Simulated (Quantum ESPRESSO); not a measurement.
**Fe2O3 (Hematite): which magnetic order is lowest**

Wanted: the moments of Fe2O3 (Hematite) and the energy of each order that was tried.

Program: Quantum ESPRESSO 7.5. Level of theory: PBEsol; plane waves with GBRV 1.5 PBEsol potentials, no spin-orbit coupling. Results are calculated unless marked as measured.

## (1) The starting structure

Symmetry: R-3c, No. 167, trigonal system. Conventional cell: a = 5.038 Å, b = 5.038 Å, c = 13.772 Å, α = 90.00°, β = 90.00°, γ = 120.00°. Fe has 6 O at 1.95 to 2.12 Å nearest. Nearest to O lie 4 Fe at 1.95 to 2.12 Å. Farther neighbours and most contacts between anions are not listed.

The cell comes from the Crystallography Open Database.

## (2) Run 1, typed as ferro ++++

The signs are those of the starting moments on the seeded atoms, the atoms that are given a moment.

pw.in reads:

```
&CONTROL
  calculation = 'scf'
  prefix = 'pwscf'
  outdir = './tmp'
  pseudo_dir = './pseudo'
  disk_io = 'nowf'
/
&SYSTEM
  ibrav = 0
  celldm(1) = 8
  nat = 10
  ntyp = 2
  ecutwfc = 40
  ecutrho = 280
  nbnd = 72
  occupations = 'smearing'
  smearing = 'fd'
  degauss = 0.00367493
  nspin = 2
  starting_magnetization(1) = 0.25
  starting_magnetization(2) = 0
/
&ELECTRONS
  conv_thr = 2d-08
  electron_maxstep = 150
  mixing_beta = 0.3
/
ATOMIC_SPECIES
Fe     55.8450 fe_pbesol_v1.5.uspp.F.UPF
O      15.9990 o_pbesol_v1.2.uspp.F.UPF
CELL_PARAMETERS alat
   0.5950275134915    0.3435392950923    1.0843878411890
  -0.5950275134915    0.3435392950923    1.0843878411890
   0.0000000000000   -0.6870785901845    1.0843878411890
ATOMIC_POSITIONS crystal
Fe      0.3553000000    0.3553000000    0.3553000000
Fe      0.1447000000    0.1447000000    0.1447000000
Fe      0.6447000000    0.6447000000    0.6447000000
Fe      0.8553000000    0.8553000000    0.8553000000
O       0.5559000000    0.9441000000    0.2500000000
O       0.2500000000    0.5559000000    0.9441000000
O       0.9441000000    0.2500000000    0.5559000000
O       0.4441000000    0.0559000000    0.7500000000
O       0.7500000000    0.4441000000    0.0559000000
O       0.0559000000    0.7500000000    0.4441000000
K_POINTS automatic
6 6 6 0 0 0
```

Started as:

```sh
OMP_NUM_THREADS=1 mpirun -n 4 pw.x -nk 4 -in pw.in > pw.out
```

The log of the run:

```text
Program PWSCF v.7.5 starts

     Message from routine setup:
     using ibrav=0 with symmetry is DISCOURAGED, use correct ibrav instead

     K-points division:     npool     =       4
     Subspace diagonalization in iterative solution of the eigenvalue problem:

     G-vector sticks info
     --------------------
     sticks:   dense  smooth     PW     G-vecs:    dense   smooth      PW
     Sum        1937    1099    339                53915    23225    3907

     Using Slab Decomposition

     bravais-lattice index     =            0
     lattice parameter (alat)  =       8.0000  a.u.
     unit-cell volume          =     680.9564 (a.u.)^3
     number of atoms/cell      =           10
     number of atomic types    =            2
     number of electrons       =       100.00
     number of Kohn-Sham states=           72
     kinetic-energy cutoff     =      40.0000  Ry
     charge density cutoff     =     280.0000  Ry
     scf convergence threshold =      2.0E-08
     mixing beta               =       0.3000
     number of iterations used =            8  plain     mixing
     Exchange-correlation= SLA  PW   PSX  PSC
                           (   1   4  10   8   0   0   0)

     celldm(1)=   8.000000  celldm(2)=   0.000000  celldm(3)=   0.000000
     celldm(4)=   0.000000  celldm(5)=   0.000000  celldm(6)=   0.000000

     crystal axes: (cart. coord. in units of alat)
               a(1) = (   0.595028   0.343539   1.084388 )
               a(2) = (  -0.595028   0.343539   1.084388 )
               a(3) = (   0.000000  -0.687079   1.084388 )

     reciprocal axes: (cart. coord. in units 2 pi/alat)
               b(1) = (  0.840297  0.485146  0.307393 )
               b(2) = ( -0.840297  0.485146  0.307393 )
               b(3) = (  0.000000 -0.970292  0.307393 )

     PseudoPot. # 1 for Fe read from file:
     fe_pbesol_v1.5.uspp.F.UPF
     Pseudo is Ultrasoft + core correction, Zval = 16.0
     Generated by new atomic code, or converted to UPF format
     Using radial grid of  861 points,  6 beta functions with:
                l(1) =   0
                l(2) =   0
                l(3) =   1
                l(4) =   1
                l(5) =   2
                l(6) =   2
     Q(r) pseudized with  8 coefficients,  rinner =    1.000   1.000   1.000
                                                       1.000   1.000

     PseudoPot. # 2 for O  read from file:
     o_pbesol_v1.2.uspp.F.UPF
     Pseudo is Ultrasoft + core correction, Zval =  6.0
     Generated by new atomic code, or converted to UPF format
     Using radial grid of  737 points,  5 beta functions with:
                l(1) =   0
                l(2) =   0
                l(3) =   1
                l(4) =   1
                l(5) =   2
     Q(r) pseudized with  8 coefficients,  rinner =    0.900   0.900   0.900
                                                       0.900   0.900

     atomic species   valence    mass     pseudopotential
     Fe               16.00    55.84500     Fe( 1.00)
     O                 6.00    15.99900     O ( 1.00)

     Starting magnetic structure
     atomic species   magnetization
     Fe              0.250
     O               0.000

     12 Sym. Ops., with inversion, found ( 6 have fractional translation)

   Cartesian axes

     site n.     atom                  positions (alat units)
         1        Fe     tau(   1) = (  -0.0000000   0.0000000   1.1558490  )
         2        Fe     tau(   2) = (  -0.0000000   0.0000000   0.4707328  )
         3        Fe     tau(   3) = (   0.0000000   0.0000000   2.0973145  )
         4        Fe     tau(   4) = (   0.0000000   0.0000000   2.7824308  )
         5        O      tau(   5) = (  -0.2309897   0.3435393   1.8976787  )
         6        O      tau(   6) = (  -0.1820189  -0.3718126   1.8976787  )
         7        O      tau(   7) = (   0.4130086   0.0282733   1.8976787  )
         8        O      tau(   8) = (   0.2309897  -0.3435393   1.3554848  )
         9        O      tau(   9) = (   0.1820189   0.3718126   1.3554848  )
        10        O      tau(  10) = (  -0.4130086  -0.0282733   1.3554848  )

     number of k points=    32  Fermi-Dirac smearing, width (Ry)=  0.0037
                       cart. coord. in units 2pi/alat
        k(    1) = (   0.0000000   0.0000000   0.0000000), wk =   0.0046296
        k(    2) = (   0.0000000  -0.1617153   0.0512322), wk =   0.0277778
        k(    3) = (   0.0000000  -0.3234306   0.1024644), wk =   0.0277778
        k(    4) = (  -0.0000000   0.4851459  -0.1536965), wk =   0.0138889
        k(    5) = (  -0.1400495  -0.0808576   0.1024644), wk =   0.0277778
        [... 27 further k-points ...]

     Dense  grid:    53915 G-vectors     FFT dimensions: (  60,  60,  60)

     Smooth grid:    23225 G-vectors     FFT dimensions: (  48,  48,  48)

     Check: negative core charge=   -0.000040
     Generating pointlists ...
     new r_m :   0.1896 (alat units)  1.5167 (a.u.) for type    1
     new r_m :   0.1896 (alat units)  1.5167 (a.u.) for type    2

     Initial potential from superposition of free atoms

     starting charge      96.0000, renormalised to     100.0000
     Starting wfcs are   76 randomized atomic wfcs

     Self-consistent Calculation

     iteration #  1     ecut=    40.00 Ry     beta= 0.30
     Davidson diagonalization with overlap
     ethr =  1.00E-02,  avg # of iterations =  3.8

     total energy              =   -1193.23276424 Ry
     estimated scf accuracy    <       3.58910185 Ry

     total magnetization       =    18.02 Bohr mag/cell
     absolute magnetization    =    18.02 Bohr mag/cell

     iteration #  2     ecut=    40.00 Ry     beta= 0.30
     Davidson diagonalization with overlap
     ethr =  3.59E-03,  avg # of iterations =  1.9

     total energy              =   -1193.69415356 Ry
     estimated scf accuracy    <       2.61691414 Ry

     total magnetization       =    11.16 Bohr mag/cell
     absolute magnetization    =    11.23 Bohr mag/cell

     iteration #  3     ecut=    40.00 Ry     beta= 0.30
     Davidson diagonalization with overlap
     ethr =  2.62E-03,  avg # of iterations =  1.0

     total energy              =   -1194.04603339 Ry
     estimated scf accuracy    <       0.28913586 Ry

     total magnetization       =    16.35 Bohr mag/cell
     absolute magnetization    =    16.35 Bohr mag/cell

     [... further iterations left out ...]

     iteration # 11     ecut=    40.00 Ry     beta= 0.30
     Davidson diagonalization with overlap
     ethr =  1.77E-09,  avg # of iterations =  1.0

     total energy              =   -1194.11376423 Ry
     estimated scf accuracy    <       0.00000014 Ry

     total magnetization       =    15.11 Bohr mag/cell
     absolute magnetization    =    15.11 Bohr mag/cell

     iteration # 12     ecut=    40.00 Ry     beta= 0.30
     Davidson diagonalization with overlap
     ethr =  1.37E-10,  avg # of iterations =  2.0

     total energy              =   -1194.11376434 Ry
     estimated scf accuracy    <       0.00000005 Ry

     total magnetization       =    15.10 Bohr mag/cell
     absolute magnetization    =    15.11 Bohr mag/cell

     iteration # 13     ecut=    40.00 Ry     beta= 0.30
     Davidson diagonalization with overlap
     ethr =  4.59E-11,  avg # of iterations =  1.5

     total energy              =   -1194.11376436 Ry
     estimated scf accuracy    <       0.00000002 Ry

     total magnetization       =    15.10 Bohr mag/cell
     absolute magnetization    =    15.11 Bohr mag/cell

     iteration # 14     ecut=    40.00 Ry     beta= 0.30
     Davidson diagonalization with overlap
     ethr =  2.22E-11,  avg # of iterations =  2.0

     Magnetic moment per site  (integrated on atomic sphere of radius R)
     atom   1 (R=0.190)  charge= 12.9646  magn=  3.1021
     atom   2 (R=0.190)  charge= 12.9646  magn=  3.1021
     atom   3 (R=0.190)  charge= 12.9646  magn=  3.1021
     atom   4 (R=0.190)  charge= 12.9646  magn=  3.1021
     atom   5 (R=0.190)  charge=  5.3150  magn=  0.2080
     atom   6 (R=0.190)  charge=  5.3150  magn=  0.2080
     atom   7 (R=0.190)  charge=  5.3150  magn=  0.2080
     atom   8 (R=0.190)  charge=  5.3150  magn=  0.2080
     atom   9 (R=0.190)  charge=  5.3150  magn=  0.2080
     atom  10 (R=0.190)  charge=  5.3150  magn=  0.2080

     End of self-consistent calculation

     [... lines left out ...]
     the Fermi energy is    11.2470 ev

!    total energy              =   -1194.11376442 Ry
     estimated scf accuracy    <          4.1E-09 Ry
     smearing contrib. (-TS)   =      -0.00694579 Ry
     internal energy E=F+TS    =   -1194.10681863 Ry

     The total energy is F=E-TS. E is the sum of the following terms:
     one-electron contribution =    -645.23952291 Ry
     hartree contribution      =     371.08587170 Ry
     xc contribution           =    -158.48901080 Ry
     ewald contribution        =    -761.46415663 Ry

     total magnetization       =    15.10 Bohr mag/cell
     absolute magnetization    =    15.10 Bohr mag/cell

     convergence has been achieved in  14 iterations

=------------------------------------------------------------------------------=
   JOB DONE.
=------------------------------------------------------------------------------=
```

It took 1.9 min on 4 MPI ranks of Intel Xeon Platinum 8488C (Sapphire Rapids), shared host; peak memory 0.74 GiB.

Spin moment in the atom's sphere by atom:

```
atom  spin moment in the atom's sphere (μB)
 Fe1                                   3.10
 Fe2                                   3.10
 Fe3                                   3.10
 Fe4                                   3.10
  O5                                   0.21
  O6                                   0.21
  O7                                   0.21
  O8                                   0.21
  O9                                   0.21
 O10                                   0.21
```

Numbers from this step:

* smearing term TS: 0.09450 eV
* magnetization: 15.10 μB
* absolute magnetization: 15.10 μB
* final state: ferromagnetic

Spin density in the ac plane of the conventional cell at fractional y = 0.000, with atoms of Fe and O within 0.2 Å of it.

Ten even steps from '0' (0.0 e/Å³) to '9' (6.3 e/Å³), each cell a mean:
```
00000000000000
00000000000000
31000000000002
93000000000017
10000000000001
00000000000000
00000000000000
31000000000002
93000000000017
10000000000001
00000000000000
00000000000000
00000000000000
00000000000000
31000000000002
93000000000016
10000000000001
00000000000000
00000000000000
31000000000002
93000000000017
10000000000001
00000000000000
00000000000000
```
Columns run along a (5.0 Å), rows up along c (13.8 Å), edges of the conventional cell, whose origin can differ from the input's. Atoms in or near the plane, at fractional coordinates: Fe at (0.00, 0.86), Fe at (0.00, 0.64), Fe at (0.00, 0.14), Fe at (0.00, 0.36), O at (0.31, 0.75), O at (0.33, 0.42), O at (0.36, 0.08), O at (0.69, 0.25), O at (0.67, 0.58), O at (0.64, 0.92).

Valence density in the ac plane of the conventional cell at fractional y = 0.000, with atoms of Fe and O within 0.2 Å of it. It is the smooth field of the valence electrons, not physical close to the nuclei.

Ten steps, logarithmic in the rise over the least value, from '0' (0 e/Å³) to '9' (22 e/Å³), each cell a mean:
```
00000012332100
11000013675311
86200013565347
98310001222259
64233310000125
11367631000011
11356531000011
85222110000147
98310001332259
64100013675335
00000013565210
00000011221000
00023321000000
11246652000011
86346642000147
98312210000259
64100001233235
11000002576521
11100002466421
85210000122247
98323321000159
64346752000135
00146642000000
00012211000000
```
Columns run along a (5.0 Å), rows up along c (13.8 Å), edges of the conventional cell, whose origin can differ from the input's. Atoms in or near the plane, at fractional coordinates: Fe at (0.00, 0.86), Fe at (0.00, 0.64), Fe at (0.00, 0.14), Fe at (0.00, 0.36), O at (0.31, 0.75), O at (0.33, 0.42), O at (0.36, 0.08), O at (0.69, 0.25), O at (0.67, 0.58), O at (0.64, 0.92).

(Part 1 of 3 ends here.)

[Logs and program files are shortened in this print: banners, set-up blocks, solver, clock and traceback lines can be left out without a mark of their own.]

[Logs are printed without paths, hosts, clocks, repeated set-up lines and the standing remarks that a program may print on its own settings, such as how far it seeks lower states.]

[Hosts, paths, dates, database ids (printed as entryN), source tags and the programs' standing remarks are cut or masked in the printed files.]

[Where a cell is said to come from a database of computed structures, the database is the Materials Project.]
